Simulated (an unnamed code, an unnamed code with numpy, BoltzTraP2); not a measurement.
# Strain and the band edges of KYSe2 (invented, chalcopyrite type), part 2 of 2

Wanted: volume and shear deformation potentials of KYSe2 (invented, chalcopyrite type), with elastic constants from the same runs. The cell was relaxed beforehand at this level; its volume lies 17.9 % under that of the starting entry.

unnamed code; DFT PBE, scalar-relativistic, plane waves, PAW.

So far. Step 5 (Strained cell: uniform, -0.5 %): The pressure is 0.31 GPa.

**8. Strained cell: along z, +0.5 %**

A stretch along z gives the potentials and stresses for that axis.

The cell differs from the one that the last finished run ended in (a 7.527 → 7.555 Å, b 7.527 → 7.555 Å, c 7.527 → 7.555 Å, β 119.3 → 119.5°).

Contents of input.yaml:

```yaml
crystal:
  lattice:
    - [-3.8040805104, 3.8040805104, 5.3046845637]
    - [3.8040805104, -3.8040805104, 5.3046845637]
    - [3.8040805104, 3.8040805104, -5.3046845637]
  atoms:
    - { symbol: K, position: [0.0, 0.0, 0.0] }
    - { symbol: K, position: [0.75, 0.25, 0.5] }
    - { symbol: "Y", position: [0.5, 0.5, 0.0] }
    - { symbol: "Y", position: [0.25, 0.75, 0.5] }
    - { symbol: Se, position: [0.375, 0.8144926337, -0.0605073663] }
    - { symbol: Se, position: [0.875, 0.4355073663, 0.0605073663] }
    - { symbol: Se, position: [0.1855073663, 0.125, 0.5605073663] }
    - { symbol: Se, position: [0.5644926337, 0.625, 0.4394926337] }
kpoints:
  mp_grid: { grid: [4, 4, 4] }
hamiltonian:
  xc: pbe
scf:
  occupations: { method: gaussian, width: 0.01 }
  n_extra_bands: 9
output:
  forces: true
  stress: true
  eigenvalues: true
  eigenstates:
    kpoints:
      - [0.0, 0.0, 0.0]
      - [-0.376424609, 0.376424609, -0.376424609]
      - [-0.376424609, 0.376424609, 0.376424609]
  write_potential: true
  volumetric_format: npy
relax:
  adjacent_minimum: "off"
  f_tol: 0.002
  max_steps: 30
```

Run with:

```bash
$ dft run input.yaml --threads 4 --pin off --max-ram 9216MiB --backend cpu --events-out ev --progress --plain --runs-dir out
```

Numbers of over 12 decimals in the logs are rounded to 6 here.

Output:

```text
[...]
Crystal: 8 atoms, lattice volume = 307.057 Å³
Basis set: ecut = 420 eV, 5993 PW (Γ), exchange–correlation on 108×108×108 points (8 copies of the dense FFT grid, shifted against one another)
Bands: 61, of which v1, the nominal top of the filled ones, is band 52 counted from 1 (51 counted from 0)
Symmetry: 8 space group operations
[...]
atoms:
    - { symbol: K, position: [0, 0, 0] }
    - { symbol: K, position: [0.75, 0.250000, 0.5] }
    - { symbol: Y, position: [0.500000, 0.500000, 0] }
    - { symbol: Y, position: [0.250000, 0.75, 0.5] }
    - { symbol: Se, position: [0.375000, 0.813939, -0.061061] }
    - { symbol: Se, position: [0.875000, 0.436061, 0.061061] }
    - { symbol: Se, position: [0.186061, 0.125000, 0.561061] }
    - { symbol: Se, position: [0.563939, 0.625000, 0.438939] }
[key lines of the parts left out:]
SCF converged after 4 iterations
Free energy (F): -32661.678132 eV
Fermi energy:    4.649701 eV
P = ⅓ Tr σ = -0.0630 GPa (-0.630 kbar)
```

The job ended after 6.7 s (4 threads of AMD EPYC 9R45, shared host; peak memory 0.91 GiB; 25 s of CPU time).

From the run's Fermi level; bands 1 to 52 are filled. Levels at the listed points:

```
     k1      k2       k3  band 50 (eV)  band 51 (eV)  band 52 (eV)  band 53 (eV)  band 54 (eV)  band 55 (eV)
      0       0        0        -1.951        -1.576        -1.576         1.395         1.822         2.263
-0.3764  0.3764  -0.3764        -1.687         -1.57        -1.383         1.999         2.041         2.328
-0.3764  0.3764   0.3764        -1.687         -1.57        -1.383         1.999         2.041         2.328
```

**9. Strained cell: along z, -0.5 %**

The opposite sign, so that central differences cancel the even orders.

The cell differs from the one that the last finished run ended in (a 7.555 → 7.518 Å, b 7.555 → 7.518 Å, c 7.555 → 7.518 Å, α 119.5 → 119.2°, β 119.5 → 119.2°, γ 90.8 → 91.4°).

Edit input.yaml of step 8 so:

```diff
@@ -2,5 +2,5 @@
   lattice:
-    - [-3.8040805104, 3.8040805104, 5.3046845637]
-    - [3.8040805104, -3.8040805104, 5.3046845637]
-    - [3.8040805104, 3.8040805104, -5.3046845637]
+    - [-3.8040805104, 3.8040805104, 5.2519016327]
+    - [3.8040805104, -3.8040805104, 5.2519016327]
+    - [3.8040805104, 3.8040805104, -5.2519016327]
   atoms:
```

Output:

```text
[...]
Crystal: 8 atoms, lattice volume = 304.002 Å³
Basis set: ecut = 420 eV, 5929 PW (Γ), exchange–correlation on 108×108×108 points (8 copies of the dense FFT grid, shifted against one another)
Bands: 61, of which v1, the nominal top of the filled ones, is band 52 counted from 1 (51 counted from 0)
Symmetry: 8 space group operations
[...]
atoms:
    - { symbol: K, position: [0, 0, 0] }
    - { symbol: K, position: [0.750000, 0.25, 0.500000] }
    - { symbol: Y, position: [0.500000, 0.500000, 0] }
    - { symbol: Y, position: [0.25, 0.750000, 0.500000] }
    - { symbol: Se, position: [0.375000, 0.815034, -0.059966] }
    - { symbol: Se, position: [0.875000, 0.434966, 0.059966] }
    - { symbol: Se, position: [0.184966, 0.125000, 0.559966] }
    - { symbol: Se, position: [0.565034, 0.625000, 0.440034] }
[key lines of the parts left out:]
SCF converged after 4 iterations
Free energy (F): -32661.678117 eV
Fermi energy:    4.733568 eV
P = ⅓ Tr σ = 0.0635 GPa (0.635 kbar)
```

It took 6.7 s on 4 threads; peak memory 0.93 GiB.

From the run's Fermi level; bands 1 to 52 are filled. Levels at the listed points:

```csv
k1,k2,k3,band 50 (eV),band 51 (eV),band 52 (eV),band 53 (eV),band 54 (eV),band 55 (eV)
0,0,0,-1.947,-1.593,-1.593,1.392,1.823,2.276
-0.3764,0.3764,-0.3764,-1.695,-1.569,-1.378,2,2.034,2.319
-0.3764,0.3764,0.3764,-1.695,-1.569,-1.378,2,2.034,2.319
```

**10. Deformation potentials**

Levels of different cells share no zero. Differences between bands need none; single edges are taken against the potential at the nuclei and a deep semicore band.

This step: DFT PBE, scalar-relativistic, plane waves, PAW (unnamed code with numpy post-processing).

This step gave:

```
modulus for uniform scaling (Voigt)     : 20.1 GPa
conduction volume potential             : -1.676 eV, from the deepest semicore band
valence volume potential                : -0.112 eV, from the deepest semicore band
longitudinal constants                  : 40.1, 40.1, 9.8 GPa, along x, y and z of the run's Cartesian frame, ions relaxed
effective acoustic potentials           : 1.75, 0.83 eV, electrons and holes, as the scattering model takes them: the volume part, with a shear part where a uniaxial potential or b and d were obtained; below cubic symmetry the r.m.s. over the strain directions that were run, each counted once
bulk modulus                            : 8.1 GPa
volume deformation potential of the gap : -1.565 eV, dE_gap/dlnV
pressure coefficient of the gap         : -301.3 meV/GPa
```

Central differences at +-0.005; hydro per unit volume strain; mean over a degenerate set; potential at the nuclei: smooth potential under a Gaussian of 0.2 Å, mean over atoms; neither reference gives absolute potentials. Deformation, by row:

| strain | band | point | kx (Å⁻¹) | ky (Å⁻¹) | kz (Å⁻¹) | dE/d(strain), from the electrostatic potential at the nuclei (eV) | the same from the deepest semicore band (eV) | lowest branch less the mean (eV) | highest branch less the mean (eV) |
| --- | --- | --- | --- | --- | --- | --- | --- | --- | --- |
| hydro | conduction | Γ | 0 | 0 | 0 | -0.215 | -1.676 | - | - |
| hydro | valence | Γ-S_0 0.99 | 0 | -0.622 | 0 | 1.349 | -0.112 | - | - |
| xx | conduction | Γ | 0 | 0 | 0 | -0.731 | -2.466 | - | - |
| xx | valence | Γ-S_0 0.99 | 0 | -0.622 | 0 | 1.745 | 0.01 | - | - |
| xx | valence | Γ-S_0 0.99 | 0.622 | 0 | 0 | 2.411 | 0.676 | - | - |
| zz | conduction | Γ | 0 | 0 | 0 | 0.819 | -0.149 | - | - |
| zz | valence | Γ-S_0 0.99 | 0 | -0.622 | 0 | -0.111 | -1.078 | - | - |

One per cent more volume, by uniform scaling, moves the gap of 2.77 eV by -16 meV.

**11. Summary of results**

```yaml
modulus_for_uniform_scaling_voigt: 20.1 GPa
conduction_volume_potential: -1.676 eV, from the deepest semicore band
valence_volume_potential: -0.112 eV, from the deepest semicore band
longitudinal_constants: 40.1, 40.1, 9.8 GPa, along x, y and z of the run's Cartesian frame, ions relaxed
effective_acoustic_potentials: 1.75, 0.83 eV, electrons and holes, as the scattering model takes them: the volume part, with a shear part where a uniaxial potential or b and d were obtained; below cubic symmetry the r.m.s. over the strain directions that were run, each counted once
bulk_modulus: 8.1 GPa
volume_deformation_potential_of_the_gap: -1.565 eV, dE_gap/dlnV
pressure_coefficient_of_the_gap: -301.3 meV/GPa
```

In words: The gap changes by -1.56 eV per unit of uniform volume strain, and by -301 meV per GPa of hydrostatic pressure. Uniform shrinking of the cell opens the gap. Pressure strains the axes unevenly, the soft one most, so the pressure coefficient follows from the strain along each axis and is not the volume potential over the bulk modulus. Differences between bands need no reference. Shifts of a single edge depend on the reference, and neither one used here is absolute. Spin–orbit coupling is left out, which can shift and split bands of the heavier elements. The structure was built on a prototype and is not known to exist; its stability against other structures was not tested. Below cubic symmetry pressure strains the axes unequally, so the pressure coefficient is built from the potentials along the axes and differs from −a/B.

[Launcher and loader lines and one remark on files are left out of these logs.]

[Logs are printed without paths, hosts, clocks, repeated set-up lines and the standing remarks that a program may print on its own settings, such as how far it seeks lower states.]

[Hosts, paths, dates, database ids (printed as entryN), source tags and the programs' standing remarks are cut or masked in the printed files.]
